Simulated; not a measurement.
# The 3-layer blue phosphorene (AB) under a gate, part 2 of 3

Wanted: Fermi level and gate voltage of the 3-layer blue phosphorene (AB) as it is charged.

Plane-wave DFT, PBE-D3(BJ), built-in PAW.

So far. Step 2 (Relaxation): The lattice constant a goes from 3.280 to 3.253 Å.

## (3) Gated layer, added electrons 0, start network

The slab is cut off from its images along the normal. A charged sheet stands for each gate, the layer takes the opposite charge, and a barrier ahead of the sheet keeps electrons from leaking to it. The uncharged case sets the zero; a dense mesh is needed because few carriers fill a small part of the zone.

The cell differs from the one that the last finished run ended in (c 51.220 → 51.003 Å).

File input.yaml:

```yaml
crystal:
  lattice:
    - [3.2533959501, 0.0, 0.0]
    - [-1.6266979751, 2.8175235414, 0.0]
    - [0.0, 0.0, 51.0029824715]
  atoms:
    - { symbol: P, position: [0.6666666667, 0.3333333333, 0.3931142656] }
    - { symbol: P, position: [0.3333333333, 0.6666666667, 0.4174990233] }
    - { symbol: P, position: [0.0, 0.0, 0.48261686] }
    - { symbol: P, position: [0.6666666667, 0.3333333333, 0.5070003919] }
    - { symbol: P, position: [0.6666666667, 0.3333333333, 0.582460511] }
    - { symbol: P, position: [0.3333333333, 0.6666666667, 0.6068857344] }
  periodic: [true, true, false]
  symmetry: { detect: true }
kpoints:
  mp_grid: { grid: [66, 66, 1] }
  band_path:
    path: [[0, 0, 0], [0.5, 0, 0], [0.33333333, 0.33333333, 0], [0, 0, 0]]
    npoints: 16
hamiltonian:
  xc: pbe
  dispersion: d3bj
scf:
  occupations: { method: fermi_dirac, width: 0.05 }
  convergence: { dr2_threshold: 1.0e-10 }
output:
  forces: true
  eigenvalues: true
  dos: { projected: true, e_range: [-3, 3], de: 0.01 }
  write_potential: true
  write_density: true
  volumetric_format: npy
  elf: true
external_charges:
  - { charge: 0, barrier: 10, axis: 3, height: 33.453, sigma: 0.25 }
```

On the command line:

```sh
> dft run input.yaml --threads 4 --pin off --max-ram 12288MiB --backend cpu --events-out ev --progress --plain --runs-dir out
```

Numbers of over 12 decimals in the logs are rounded to 6 here.

What it wrote:

```text
[...]
Crystal: 6 atoms, lattice volume = 467.520 Å³
Basis set: ecut = 420 eV, 9315 PW (Γ), exchange–correlation on 48×48×720 points (8 copies of the dense FFT grid, shifted against one another)
Bands: 21, of which v1, the nominal top of the filled ones, is band 15 counted from 1 (14 counted from 0)
Symmetry: 6 space group operations
[...]
k-points: 397 of 4356 (time reversal used)
[...]
SCF iter   1: F=—  HF=-4535.458451 eV  |F-HF|=—  |Δ(HF+E_count)|=         —  Δρ=1.22e-3  dr2=1.83e-2  ethr=1.77e-3  ⟨swp⟩=15.7  Hψ=89300  notcnv=0
[...]
SCF iter  11: F=-4535.457230 eV  HF=-4535.457230 eV  |F-HF|=7.64e-11  |Δ(HF+E_count)|=   3.88e-9  Δρ=8.26e-8  dr2=9.60e-11  ethr=1.00e-12  ⟨swp⟩=17.0  Hψ=91551  notcnv=0
SCF 1 converged in 11 iterations: F = -4535.457230 eV  dr2 = 9.60e-11
[...]
NSCF: frozen V_eff on 49 k-points
[...]
SCF converged after 11 iterations
Free energy (F): -4535.457230 eV
[...]
Internal energy: -4535.457223 eV  (E = F + TS)
E sigma→0 (E₀):  -4535.457226 eV
Entropy (-TS):   -0.000007 eV (-0.001 meV/atom)
Fermi energy:    -4.767955 eV
[...]
--- Forces (eV/Å), atoms and charges each counted from 1 ---
  atom   1  P      0.00000000    -0.00000000    -0.00199509
  atom   2  P      0.00000000     0.00000000     0.00235427
  atom   3  P      0.00000000    -0.00000000    -0.00129779
  atom   4  P     -0.00000000     0.00000000    -0.00150274
  atom   5  P      0.00000000    -0.00000000    -0.01966257
  atom   6  P     -0.00000000     0.00000000    -0.12477566
  external charge   1     0.00000000     0.00000000     0.14688216
  max |Σ_I F_I| component, the external charges' with the atoms': 2.58e-6 eV/Å
--- Band table (eV; the first three rows and the last of 397) ---
  k-point 0: bands = [... 11 lower, -6.0564, -6.0464, -6.0464, -5.4192, -2.0795, -2.0795, -2.0494, -2.0228, ... 2 higher]
  k-point 1: bands = [... 11 lower, -6.0760, -6.0654, -6.0557, -5.4172, -2.0880, -2.0677, -2.0345, -2.0126, ... 2 higher]
  k-point 2: bands = [... 11 lower, -6.1051, -6.0921, -6.0833, -5.4115, -2.1196, -2.0646, -2.0326, -2.0201, ... 2 higher]
  k-point 396: bands = [... 11 lower, -7.8324, -7.7700, -7.7684, -7.4947, -3.9441, -3.9205, -3.8676, -1.2536, ... 2 higher]
```

Wall time 2.5 min (4 threads of Arm Neoverse V2, shared host); peak memory 3.2 GiB; 10 min of CPU time.

This step gave:

```
gap along the path                                                                  : 0.9610 eV
smallest direct gap along the path                                                  : 1.560 eV
gap, the smaller of path and mesh                                                   : 0.9580 eV
potential beyond the upper barrier and gate, less the barrier, from the Fermi level : 4.589 eV
```

Running mean over a fixed 2.7 Å (it still follows the layers) of the planar mean; beyond a gate it holds the 10 eV model barrier. The electron's electrostatic potential energy less the Fermi level by z:

```csv
z (Å),electron's electrostatic potential energy less the Fermi level (eV)
4,4.95
5,4.95
6,4.95
7,4.95
8,4.95
9,4.95
10,4.95
11,4.95
12,4.95
13,4.95
14,4.95
15,4.95
16,4.94
17,4.90
18,4.09
19,-1.33
20,-7.35
21,-9.17
22,-3.51
23,0.152
24,-3.99
25,-9.48
26,-6.80
27,-0.912
28,2.08
29,-3.39
30,-9.16
31,-7.38
32,-1.26
33,7.16
34,11.6
35,14.5
36,14.6
37,14.6
38,14.6
39,14.6
40,14.6
41,14.6
42,14.6
43,14.6
44,14.6
45,14.6
46,14.6
47,14.6
```

The density of states has structure finer than the step of the table below, so its rows give means over 0.2 eV, whole bins alone (the curve runs from -3 to 2.43 eV). Peaks (eV: height): -2.47: 5.40, -2.28: 6.75, -1.89: 6.51, -1.29: 7.35, -0.55: 7.39, 1.81: 5.18, 2.25: 6.10.

The density of states by energy, zero at the Fermi level of the run, which the smearing sets inside the gap; means over each step:

```csv
energy (eV),density of states (states/eV a cell)
-2.8,2.97
-2.6,3.69
-2.4,3.95
-2.2,4.75
-2.0,4.75
-1.8,4.18
-1.6,2.85
-1.4,3.88
-1.2,2.05
-1.0,0.719
-0.8,0.835
-0.6,2.57
-0.4,0
-0.2,0
0.0,0
0.2,0
0.4,0.210
0.6,0.779
0.8,2.12
1.0,3.26
1.2,3.51
1.4,3.90
1.6,3.50
1.8,4.25
2.0,3.28
2.2,4.55
```

Projected DOS per atom over height of the atomic layer and energy from the Fermi level. Layers: P P P P P P from below.

Ten even steps from '0' (0.00 states/eV) to '9' (1.03 states/eV), each cell a mean:
```
555577
555444
555566
444455
556644
444444
322233
111100
000000
000000
000000
000000
335411
111100
111122
662299
443355
879966
777866
666777
544566
545533
```
Columns: height of the atomic layer (Å) from 20.1 to 31.0 (not evenly spaced); rows upwards: energy from the Fermi level (eV) from -2.98 to 2.42.

Electronic bands along the path, in eV, zero at the Fermi level of the run, which the smearing sets inside the gap:

```csv
point,band 12,band 13,band 14,band 15,band 16,band 17,band 18,band 19
Γ,-1.29,-1.28,-1.28,-0.65,2.69,2.69,2.72,2.75
halfway,-2.65,-1.95,-1.29,-0.67,0.98,1.07,1.22,3.55
M,-3.48,-3.00,-2.64,-2.31,0.67,0.77,0.89,1.65
halfway,-3.73,-2.85,-2.56,-2.30,1.28,1.68,2.09,2.91
K,-3.06,-3.00,-3.00,-2.73,0.82,0.85,0.90,3.51
halfway,-3.97,-1.83,-1.24,-0.71,2.03,2.32,2.68,2.99
Γ,-1.29,-1.28,-1.28,-0.65,2.69,2.69,2.72,2.75
```

Force by atom:

```csv
atom,x (eV/Å),y (eV/Å),z (eV/Å),size
P1,0.000,0.000,-0.002,0.002
P2,0.000,0.000,0.002,0.002
P3,0.000,0.000,-0.001,0.001
P4,0.000,0.000,-0.002,0.002
P5,0.000,0.000,-0.020,0.020
P6,0.000,0.000,-0.125,0.125
```

Valence density in the ca plane at fractional y = 0.333, with atoms of P within 0.2 Å of it. It is the smooth field of the valence electrons, not physical close to the nuclei.

Ten even steps from '0' (0.00 e/Å³) to '9' (0.73 e/Å³), each cell a mean:
```
88753210000134688752000125788642100000000000
57852100000124785784100159758742100000000000
14752100000014751595200269416731000000000000
68852100000124786884100148768742100000000000
78753210000134687642000024678643100000000000
34554310001345553210000001245554310000000000
23455421001355542110000001124555310000000000
35554310001245554310000011345554210000000000
```
Columns run along c (16.0 Å, from fractional 0.39 to 0.70 of the cell), rows up along a (3.3 Å). Atoms in or near the plane, at fractional coordinates: P at (0.39, 0.67), P at (0.51, 0.67), P at (0.58, 0.67).

ELF in the ca plane at fractional y = 0.333, with atoms of P within 0.2 Å of it. It is the smooth field of the valence electrons, not physical close to the nuclei.

Ten even steps from '0' (0.00) to '9' (0.97), each cell a mean:
```
77765321002346777888500588877764321000000000
13652100000124642599711799414642100000000000
00442000000014510299811899201531000000000000
24653100000124652599711799525642100000000000
77765431002456777788400588777765432100000000
45666762015766665432100133456666765310000000
24566773026776542110000001134567876410000000
56666662015666665543100134556666764210000000
```
Columns run along c (16.0 Å, from fractional 0.39 to 0.70 of the cell), rows up along a (3.3 Å). Atoms in or near the plane, at fractional coordinates: P at (0.39, 0.67), P at (0.51, 0.67), P at (0.58, 0.67).

Electrostatic potential energy in the ca plane at fractional y = 0.333, with atoms of P within 0.2 Å of it. With pseudopotentials it is smooth inside the atoms' cores, unlike the true potential.

Ten even steps from '0' (-67 eV) to '9' (10 eV), each cell a mean:
```
55777888888887765578888887556778888889999999
01478888888887520157888874102678888889999999
00378888888887500037888873000578888889999999
01578888888887620157888875102678888889999999
56777888888877765678888887656777888889999999
77777788888777777888888888777777788889999999
87766788888776778888888888887767788889999999
77777788888777777788888888777777788889999999
```
Columns run along c (16.0 Å, from fractional 0.39 to 0.70 of the cell; values clipped at the 3rd and 97th percentile), rows up along a (3.3 Å). Atoms in or near the plane, at fractional coordinates: P at (0.39, 0.67), P at (0.51, 0.67), P at (0.58, 0.67).

The gap, the smaller of path and mesh, is 0.958 eV.

## (4) Gated layer, added electrons 1×10¹³ per cm²

input.yaml, as its differences from that of step 3:

```diff
@@ -14,2 +14,3 @@
   symmetry: { detect: true }
+total_charge: -0.009167
 kpoints:
@@ -28,3 +29,2 @@
   eigenvalues: true
-  dos: { projected: true, e_range: [-3, 3], de: 0.01 }
   write_potential: true
@@ -32,4 +32,4 @@
   volumetric_format: npy
-  elf: true
 external_charges:
   - { charge: 0, barrier: 10, axis: 3, height: 33.453, sigma: 0.25 }
+  - { charge: 0.009167, axis: 3, height: 34.953, sigma: 0.33 }
```

What it wrote:

```text
[...]
Crystal: 6 atoms, lattice volume = 467.520 Å³
Basis set: ecut = 420 eV, 9315 PW (Γ), exchange–correlation on 48×48×720 points (8 copies of the dense FFT grid, shifted against one another)
Bands: 22, of which v1, the nominal top of the filled ones, is band 15 counted from 1 (14 counted from 0)
Symmetry: 6 space group operations
[...]
k-points: 397 of 4356 (time reversal used)
[...]
SCF iter   1: F=—  HF=-4535.799715 eV  |F-HF|=—  |Δ(HF+E_count)|=         —  Δρ=1.92e-2  dr2=1.32e0  ethr=3.10e-3  ⟨swp⟩=16.7  Hψ=95505  notcnv=0
[...]
SCF iter  13: F=-4535.493529 eV  HF=-4535.493529 eV  |F-HF|=1.55e-11  |Δ(HF+E_count)|=  4.77e-10  Δρ=3.65e-8  dr2=2.28e-11  ethr=1.00e-12  ⟨swp⟩=21.3  Hψ=87777  notcnv=0
SCF 1 converged in 13 iterations: F = -4535.493529 eV  dr2 = 2.28e-11
[...]
SCF converged after 13 iterations
Free energy (F): -4535.493529 eV
[...]
Internal energy: -4535.491937 eV  (E = F + TS)
E sigma→0 (E₀):  -4535.492733 eV
Entropy (-TS):   -0.001591 eV (-0.265 meV/atom)
Fermi energy:    -4.107939 eV
[...]
--- Forces (eV/Å), atoms and charges each counted from 1 ---
  atom   1  P      0.00000000    -0.00000000     0.00147530
  atom   2  P      0.00000000     0.00000000    -0.00035612
  atom   3  P      0.00000000    -0.00000000     0.00618662
  atom   4  P     -0.00000000     0.00000000    -0.00831452
  atom   5  P      0.00000000    -0.00000000    -0.01333631
  atom   6  P      0.00000000     0.00000000    -0.13799971
  external charge   1     0.00000000     0.00000000     0.15317186
  external charge   2     0.00000000     0.00000000    -0.00082744
  max |Σ_I F_I| component, the external charges' with the atoms': 3.12e-7 eV/Å
--- Band table (eV; the first three rows and the last of 397) ---
  k-point 0: bands = [... 11 lower, -5.7441, -5.7103, -5.7103, -5.1162, -1.8456, -1.8456, -1.8228, -1.7469, ... 3 higher]
  k-point 1: bands = [... 11 lower, -5.7537, -5.7472, -5.7196, -5.1141, -1.8545, -1.8337, -1.7900, -1.7538, ... 3 higher]
  k-point 2: bands = [... 11 lower, -5.8533, -5.7820, -5.7469, -5.1083, -1.8865, -1.7984, -1.7886, -1.6997, ... 3 higher]
  k-point 396: bands = [... 11 lower, -7.5241, -7.4883, -7.4439, -7.2273, -3.7560, -3.6058, -3.5385, -0.9452, ... 3 higher]
```

Run time: 2.9 min. Hardware: 4 threads; peak memory 3.2 GiB.

Numbers from this step:

```yaml
energy_at_zero_smearing: -4535.4927 eV
potential_beyond_the_upper_barrier_and_gate_less_the_barrier_from_the_fermi_level: 3.583 eV
```

Electronic bands along the path, in eV, zero at the Fermi level:

```csv
point,band 12,band 13,band 14,band 15,band 16,band 17,band 18,band 19
Γ,-1.64,-1.60,-1.60,-1.01,2.26,2.26,2.29,2.36
halfway,-2.97,-2.32,-1.72,-1.03,0.54,0.72,0.87,3.21
M,-3.80,-3.34,-3.11,-2.64,0.29,0.35,0.56,1.32
halfway,-4.14,-3.22,-3.01,-2.64,0.94,1.19,1.76,2.56
K,-3.42,-3.38,-3.34,-3.12,0.35,0.50,0.57,3.16
halfway,-4.29,-2.20,-1.67,-1.06,1.65,1.90,2.32,2.59
Γ,-1.64,-1.60,-1.60,-1.01,2.26,2.26,2.29,2.36
```

Force by atom:

```csv
atom,x (eV/Å),y (eV/Å),z (eV/Å),size
P1,0.000,0.000,0.001,0.001
P2,0.000,0.000,0.000,0.000
P3,0.000,0.000,0.006,0.006
P4,0.000,0.000,-0.008,0.008
P5,0.000,0.000,-0.013,0.013
P6,0.000,0.000,-0.138,0.138
```

Against the uncharged case this takes +1.01 V.

## (5) Gated layer, added electrons 2×10¹³ per cm²

input.yaml, as its differences from that of step 4:

```diff
@@ -14,3 +14,3 @@
   symmetry: { detect: true }
-total_charge: -0.009167
+total_charge: -0.018333
 kpoints:
@@ -34,2 +34,2 @@
   - { charge: 0, barrier: 10, axis: 3, height: 33.453, sigma: 0.25 }
-  - { charge: 0.009167, axis: 3, height: 34.953, sigma: 0.33 }
+  - { charge: 0.018333, axis: 3, height: 34.953, sigma: 0.33 }
```

What it wrote:

```text
[...]
Crystal: 6 atoms, lattice volume = 467.520 Å³
Basis set: ecut = 420 eV, 9315 PW (Γ), exchange–correlation on 48×48×720 points (8 copies of the dense FFT grid, shifted against one another)
Bands: 22, of which v1, the nominal top of the filled ones, is band 15 counted from 1 (14 counted from 0)
Symmetry: 6 space group operations
[...]
k-points: 397 of 4356 (time reversal used)
[...]
--- Band table (eV; the first three rows and the last of 397) ---
  k-point 0: bands = [... 11 lower, -5.4538, -5.4123, -5.4123, -4.8353, -1.6197, -1.6197, -1.5937, -1.4548, ... 3 higher]
  k-point 1: bands = [... 11 lower, -5.4633, -5.4492, -5.4216, -4.8332, -1.6285, -1.6078, -1.5602, -1.4627, ... 3 higher]
  k-point 2: bands = [... 11 lower, -5.5554, -5.4915, -5.4490, -4.8273, -1.6606, -1.5725, -1.4983, -1.4527, ... 3 higher]
  k-point 396: bands = [... 11 lower, -7.2344, -7.1912, -7.1565, -6.9555, -3.5381, -3.3181, -3.2428, -0.6666, ... 3 higher]
[key lines of the parts left out:]
SCF converged after 13 iterations
Free energy (F): -4535.524054 eV
Fermi energy:    -3.808812 eV
```

The job ended after 2.9 min (4 threads; peak memory 3.2 GiB).

Electronic bands along the path, in eV, zero at the Fermi level:

```csv
point,band 12,band 13,band 14,band 15,band 16,band 17,band 18,band 19
Γ,-1.65,-1.60,-1.60,-1.03,2.19,2.19,2.22,2.35
halfway,-2.97,-2.35,-1.77,-1.04,0.47,0.71,0.86,3.19
M,-3.80,-3.37,-3.17,-2.65,0.22,0.34,0.55,1.31
halfway,-4.15,-3.25,-3.06,-2.65,0.93,1.11,1.75,2.52
K,-3.43,-3.38,-3.35,-3.15,0.27,0.49,0.57,3.14
halfway,-4.29,-2.24,-1.72,-1.08,1.61,1.86,2.30,2.52
Γ,-1.65,-1.60,-1.60,-1.03,2.19,2.19,2.22,2.35
```

Against the uncharged case this takes +1.60 V.

## (6) Gated layer, added electrons 4×10¹³ per cm²

input.yaml, as its differences from that of step 5:

```diff
@@ -14,3 +14,3 @@
   symmetry: { detect: true }
-total_charge: -0.018333
+total_charge: -0.036666
 kpoints:
@@ -34,2 +34,2 @@
   - { charge: 0, barrier: 10, axis: 3, height: 33.453, sigma: 0.25 }
-  - { charge: 0.018333, axis: 3, height: 34.953, sigma: 0.33 }
+  - { charge: 0.036666, axis: 3, height: 34.953, sigma: 0.33 }
```

What it wrote:

```text
[...]
Crystal: 6 atoms, lattice volume = 467.520 Å³
Basis set: ecut = 420 eV, 9315 PW (Γ), exchange–correlation on 48×48×720 points (8 copies of the dense FFT grid, shifted against one another)
Bands: 22, of which v1, the nominal top of the filled ones, is band 15 counted from 1 (14 counted from 0)
Symmetry: 6 space group operations
[...]
k-points: 397 of 4356 (time reversal used)
[...]
--- Band table (eV; the first three rows and the last of 397) ---
  k-point 0: bands = [... 11 lower, -4.9038, -4.8581, -4.8581, -4.2978, -1.1330, -1.1330, -1.1028, -0.9040, ... 3 higher]
  k-point 1: bands = [... 11 lower, -4.9134, -4.8950, -4.8674, -4.2956, -1.1417, -1.1211, -1.0693, -0.9121, ... 3 higher]
  k-point 2: bands = [... 11 lower, -5.0013, -4.9416, -4.8949, -4.2897, -1.1737, -1.0859, -0.9708, -0.9390, ... 3 higher]
  k-point 396: bands = [... 11 lower, -6.6853, -6.6375, -6.6131, -6.4216, -3.0718, -2.7712, -2.6900, -0.1372, ... 3 higher]
[key lines of the parts left out:]
SCF converged after 14 iterations
Free energy (F): -4535.570441 eV
Fermi energy:    -3.258873 eV
```

Run time: 3.1 min. Hardware: 4 threads; peak memory 3.2 GiB; 12 min of CPU time.

Electronic bands along the path, in eV, zero at the Fermi level:

```csv
point,band 12,band 13,band 14,band 15,band 16,band 17,band 18,band 19
Γ,-1.64,-1.60,-1.60,-1.04,2.13,2.13,2.16,2.35
halfway,-2.97,-2.38,-1.83,-1.05,0.41,0.71,0.86,3.15
M,-3.80,-3.40,-3.22,-2.65,0.15,0.34,0.56,1.31
halfway,-4.15,-3.30,-3.09,-2.65,0.93,1.03,1.75,2.46
K,-3.43,-3.38,-3.35,-3.16,0.19,0.49,0.57,3.12
halfway,-4.29,-2.27,-1.77,-1.09,1.56,1.84,2.29,2.45
Γ,-1.64,-1.60,-1.60,-1.04,2.13,2.13,2.16,2.35
```

Against the uncharged case this takes +2.71 V.

## (7) Gated layer, added electrons 7×10¹³ per cm²

input.yaml, as its differences from that of step 6:

```diff
@@ -14,3 +14,3 @@
   symmetry: { detect: true }
-total_charge: -0.036666
+total_charge: -0.064166
 kpoints:
@@ -34,2 +34,2 @@
   - { charge: 0, barrier: 10, axis: 3, height: 33.453, sigma: 0.25 }
-  - { charge: 0.036666, axis: 3, height: 34.953, sigma: 0.33 }
+  - { charge: 0.064166, axis: 3, height: 34.953, sigma: 0.33 }
```

What it wrote:

```text
[...]
Crystal: 6 atoms, lattice volume = 467.520 Å³
Basis set: ecut = 420 eV, 9315 PW (Γ), exchange–correlation on 48×48×720 points (8 copies of the dense FFT grid, shifted against one another)
Bands: 22, of which v1, the nominal top of the filled ones, is band 15 counted from 1 (14 counted from 0)
Symmetry: 6 space group operations
[...]
k-points: 397 of 4356 (time reversal used)
[...]
--- Band table (eV; the first three rows and the last of 397) ---
  k-point 0: bands = [... 11 lower, -4.1099, -4.0632, -4.0632, -3.5170, -0.3859, -0.3859, -0.3507, -0.1100, ... 3 higher]
  k-point 1: bands = [... 11 lower, -4.1194, -4.1001, -4.0725, -3.5148, -0.3944, -0.3740, -0.3175, -0.1183, ... 3 higher]
  k-point 2: bands = [... 11 lower, -4.2064, -4.1476, -4.1000, -3.5087, -0.4264, -0.3389, -0.2164, -0.1481, ... 3 higher]
  k-point 396: bands = [... 11 lower, -5.8922, -5.8427, -5.8264, -5.6391, -2.3580, -1.9798, -1.8958, 0.6271, ... 3 higher]
[key lines of the parts left out:]
SCF converged after 14 iterations
Free energy (F): -4535.605364 eV
Fermi energy:    -2.467385 eV
```

Run time: 2.9 min. Hardware: 4 threads; peak memory 3.2 GiB; 11 min of CPU time.

The electronic bands at the labelled points (eV, zero at the Fermi level):

```csv
point,band 12,band 13,band 14,band 15,band 16,band 17,band 18,band 19
Γ,-1.64,-1.60,-1.60,-1.05,2.08,2.08,2.12,2.36
halfway,-2.96,-2.43,-1.87,-1.06,0.36,0.71,0.86,3.10
M,-3.79,-3.44,-3.25,-2.65,0.11,0.34,0.56,1.31
halfway,-4.15,-3.36,-3.11,-2.65,0.92,0.96,1.75,2.41
K,-3.42,-3.38,-3.36,-3.17,0.11,0.49,0.57,3.09
halfway,-4.29,-2.32,-1.81,-1.09,1.51,1.82,2.27,2.41
Γ,-1.64,-1.60,-1.60,-1.05,2.08,2.08,2.12,2.36
```

Against the uncharged case this takes +4.29 V.

(Continued in part 3 of 3.)

[Logs are printed without paths, hosts, clocks, repeated set-up lines and the standing remarks that a program may print on its own settings, such as how far it seeks lower states.]

[Hosts, paths, dates, database ids (printed as entryN), source tags and the programs' standing remarks are cut or masked in the printed files.]

[Maps of the electrostatic potential energy from the program leave out the sawtooth potential of an applied field or a dipole correction, so their vacuum need not be flat; planar profiles and work functions include it.]

[The density of states shown here was stored with 400 of the rows of the run's finer table, so its peaks can read low, often by over a quarter, or be missed, and its means over a window can be off by a tenth or more.]
